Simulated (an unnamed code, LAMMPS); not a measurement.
# Glassy 40SiO2-28Al2O3-16Li2O-16SrO (mol %) (85 atoms) in motion, part 2 of 4

How do the atoms of glassy 40SiO2-28Al2O3-16Li2O-16SrO (mol %) (85 atoms) move, and what local order do they keep?

unnamed code; Kohn-Sham DFT, revPBE, PAW (set soft_2), plane waves.

The cell: 10 Si, 14 Al, 8 Li, 4 Sr and 49 O. The quench rate of 6 K/ps far exceeds what a furnace or splat quench reaches. The network of bonds at the start is that of the classical potential that made the cell. Only the Γ point is sampled, in a cell whose shortest periodic width is 10 Å.

So far. Step 3 (Dynamics at 300 K): Mean square displacement from the first frame to the last: Si 0.025 Å², Al 0.024 Å², Li 0.36 Å², Sr 0.063 Å², O 0.056 Å².

### Step 3. Dynamics at 300 K (continued)

The mean square displacement by time lag:

```
time lag (fs)  Al (Å²)  Li (Å²)   O (Å²)  Si (Å²)  Sr (Å²)
          1.0   2.4e-5   1.2e-4   4.7e-5   2.7e-5   1.1e-5
          5.0   5.9e-4  0.00304  0.00113   6.5e-4   2.7e-4
          9.0  0.00180  0.00952  0.00345  0.00196   8.7e-4
         13.0  0.00347   0.0190  0.00663  0.00371  0.00180
         17.0  0.00538   0.0306   0.0102  0.00562  0.00304
         21.0  0.00733   0.0437   0.0139  0.00743  0.00459
         25.0  0.00917   0.0573   0.0173  0.00901  0.00642
         29.0   0.0108   0.0708   0.0205   0.0103  0.00850
         34.0   0.0125   0.0869   0.0240   0.0117   0.0114
         38.0   0.0136   0.0985   0.0266   0.0127   0.0140
         42.0   0.0145    0.109   0.0289   0.0136   0.0167
         46.0   0.0153    0.118   0.0310   0.0144   0.0195
         50.0   0.0159    0.126   0.0328   0.0152   0.0223
         54.0   0.0165    0.133   0.0343   0.0160   0.0253
         58.0   0.0172    0.140   0.0356   0.0167   0.0282
         62.0   0.0180    0.146   0.0368   0.0173   0.0311
         67.0   0.0190    0.155   0.0381   0.0179   0.0347
         71.0   0.0199    0.162   0.0392   0.0183   0.0375
         75.0   0.0208    0.171   0.0404   0.0187   0.0402
         79.0   0.0215    0.180   0.0416   0.0191   0.0429
         83.0   0.0221    0.189   0.0428   0.0195   0.0455
         87.0   0.0226    0.199   0.0439   0.0198   0.0480
         91.0   0.0229    0.209   0.0448   0.0199   0.0504
         95.0   0.0231    0.218   0.0455   0.0200   0.0527
        100.0   0.0233    0.230   0.0463   0.0198   0.0554
```

Over the second half of 200 fs the temperature averages 294 K with swings of 18 K r.m.s. From first frame to last Li has the largest mean square displacement, 0.36 Å² at the end; the farthest move is 1.51 Å. The run spans 0.20 ps, too short for its means to be equilibrium values.

### Step 4. Local order late in the run

The g(r) is a mean over the second half; what follows it is taken at the last frame.

Density 2.79 g/cm³, 12.96 Å³ an atom.

Mean of 14 frames. Pair distribution functions g(r), in bins of 0.2 Å:

```
r (Å)  total   O-O  O-Al   O-Si  O-Li  O-Sr  Al-Al
 1.50   0.20  0.00  0.00   1.47  0.00  0.00   0.00
 1.70   3.17  0.00  7.97  11.75  0.68  0.00   0.00
 1.90   0.98  0.00  3.33   0.00  3.15  0.00   0.00
 2.10   0.32  0.00  0.01   0.00  2.96  0.00   0.00
 2.30   0.21  0.00  0.03   0.00  1.27  1.15   0.00
 2.50   0.63  0.94  0.08   0.00  0.73  3.18   0.00
 2.70   1.42  3.24  0.08   0.03  0.38  2.21   0.08
 2.90   1.20  2.19  0.12   0.08  0.73  0.93   1.23
 3.10   1.11  1.27  0.54   0.29  0.48  0.17   2.55
 3.30   0.99  1.01  0.45   0.58  0.71  0.39   3.13
 3.50   0.82  0.74  0.94   0.81  1.27  0.90   0.16
 3.70   1.06  0.74  1.40   1.45  1.23  1.21   0.16
 3.90   1.10  0.57  1.60   1.66  1.54  1.27   1.21
 4.10   1.10  0.59  1.56   1.76  1.11  0.75   1.29
 4.30   1.08  0.63  1.76   1.87  1.02  0.48   0.33
 4.50   0.97  0.74  1.47   1.24  1.27  0.93   0.25
 4.70   0.93  1.08  0.71   0.74  1.04  1.44   1.07
 4.90   0.93  1.19  0.68   0.53  0.70  1.44   1.01
 5.10   1.04  1.54  0.61   0.50  0.72  1.51   1.03
```

Bonds by pair of elements; cutoffs follow the first minimum of g(r), held within bounds set by covalent radii, and pairs that aren't listed don't count as bonded:

```
pair A-B  cutoff (Å)  bonds  mean length (Å)  spread (Å)  shortest (Å)  B about A  A about B
    O-Al        2.19     56             1.79       0.055          1.66       1.14          4
    O-Si        2.12     40             1.65       0.043          1.56      0.816          4
    O-Li        2.43     29             2.03       0.146          1.75      0.592       3.62
    O-Sr        3.18     24             2.65       0.188          2.33       0.49          6
```

The cutoff for O-Li falls short of the minimum of g(r), so counts run low and odd coordinations can be artefacts.

How many atoms have how many bonded neighbours:

```
element  mean  2   3   4  5  6  7
     Al     4  0   0  14  0  0  0
     Li  3.62  0   4   3  1  0  0
      O  3.04  8  31  10  0  0  0
     Si     4  0   0  10  0  0  0
     Sr     6  0   0   0  1  2  1
```

Bond angles, per cent of each kind in bins of 5°:

```
angle (°)  O-Al-O  O-Sr-O  O-Si-O  O-Li-O  Al-O-Li
    50–55     0.0     1.6     0.0     0.0      0.0
    55–60     0.0     4.9     0.0     0.0      0.0
    60–65     0.0     4.9     0.0     0.0      0.0
    65–70     0.0     4.9     0.0     2.5      0.0
    70–75     0.0     9.8     0.0     0.0      0.0
    75–80     0.0     4.9     0.0    10.0      0.0
    80–85     0.0     8.2     0.0     2.5      8.6
    85–90     0.0     3.3     0.0     2.5      8.6
    90–95     5.9     6.6     0.0     5.0      8.6
   95–100    10.7     6.6     5.0    10.0     14.3
  100–105    14.3     3.3    25.0    15.0      8.6
  105–110    23.8     4.9    23.3    17.5      5.7
  110–115    21.4     4.9    28.3     2.5     20.0
  115–120    11.9     6.6    15.0     2.5     14.3
  120–125     4.8     3.3     1.7     2.5      5.7
  125–130     4.8     1.6     1.7    12.5      2.9
  130–135     1.2     1.6     0.0     7.5      0.0
  135–140     1.2     1.6     0.0     2.5      0.0
  140–145     0.0     1.6     0.0     2.5      0.0
  145–150     0.0     3.3     0.0     2.5      0.0
  150–155     0.0     6.6     0.0     0.0      0.0
  155–160     0.0     1.6     0.0     0.0      2.9
  160–165     0.0     0.0     0.0     0.0      0.0
  165–170     0.0     3.3     0.0     0.0      0.0
```

Bond angles (no mean is given where the spread exceeds 20°):

```
  angle  count  mean (°)  spread (°)
 O-Al-O     84       109         9.5
 O-Sr-O     61         -           -
 O-Si-O     60       109           6
 O-Li-O     40       108        19.4
Al-O-Li     35       106        15.1
```

Oxygen atoms by the number of network formers (Si, P, Ge, B, Al, As, Ga) bound to them:

```
network formers bound to O  O atoms  per cent
                         0        0         0
                         1        4       8.2
                         2       43      87.8
                         3        2       4.1
```

Network units: each former by its oxygen neighbours and how many of them bridge to another former:

```
former  O neighbours  bridging O  atoms
    Si             4           3      3
    Si             4           4      7
    Al             4           3      1
    Al             4           4     13
```

Bond length by coordination (bonds to H left out):

```
element  coordination  atoms  mean bond length (Å)
     Li             3      4                  1.97
     Li             4      3                  2.05
     Li             5      1                  2.13
      O             2      8                  1.69
      O             3     31                  1.92
      O             4     10                  2.08
     Sr             5      1                  2.55
     Sr             6      2                  2.69
     Sr             7      1                  2.65
```

Rings of the network by King's shortest-path rule, up to 12 atoms, one path for each pair of neighbours; H, halogens, alkali and alkaline-earth atoms are left out, and the last column divides by all other atoms, bonded or not:

```
ring size (atoms)  rings  per network atom
                6      1             0.014
                8      5             0.068
               10     10             0.137
               12     12             0.164
```

First main peaks of g(r), for some of the pairs, lie near 2.7 Å (O-O), 1.8 Å (O-Al), 1.6 Å (O-Si), 2.0 Å (O-Li), 2.5 Å (O-Sr) and 3.2 Å (Al-Al). The O-Al-O angle averages 109° with a spread of 10°. 88 % of the oxygens bridge two formers (Si and Al) and 8 % are non-bridging; 4 % join three. The commonest Al unit has 4 oxygens, 4 of them shared with other formers (13 of 14 atoms). Rings of 12 atoms are the most common (43 % of those counted); sizes run from 6 to 12, where the search stops.

Measured cost of this study's runs, whether or not they are used above (Sr4Li8Al14Si10O49, 85 atoms), on shared hosts:

| program | run | level | k-mesh | cutoff | hardware | wall time |
| --- | --- | --- | --- | --- | --- | --- |
| unnamed code | dynamics of 200 steps | revPBE | 1×1×1 | 420 eV | 4 threads of Arm Neoverse V2 | 18 min |
| unnamed code | SCF and DOS | revPBE | 1×1×1 | 420 eV | 4 threads of Arm Neoverse V2 | 14 s |
| unnamed code | SCF (altered settings) | revPBE | 1×1×1 | 420 eV | 4 threads of Arm Neoverse V2 | 19 s |
| unnamed code | SCF and DOS | revPBE+D4 | 1×1×1 | 420 eV | 4 threads of Arm Neoverse V2 | 14 s |

(Part 2 of 4 ends here.)

[Logs are printed without paths, hosts, clocks, repeated set-up lines and the standing remarks that a program may print on its own settings, such as how far it seeks lower states.]

[Hosts, paths, dates, database ids (printed as entryN), source tags and the programs' standing remarks are cut or masked in the printed files.]
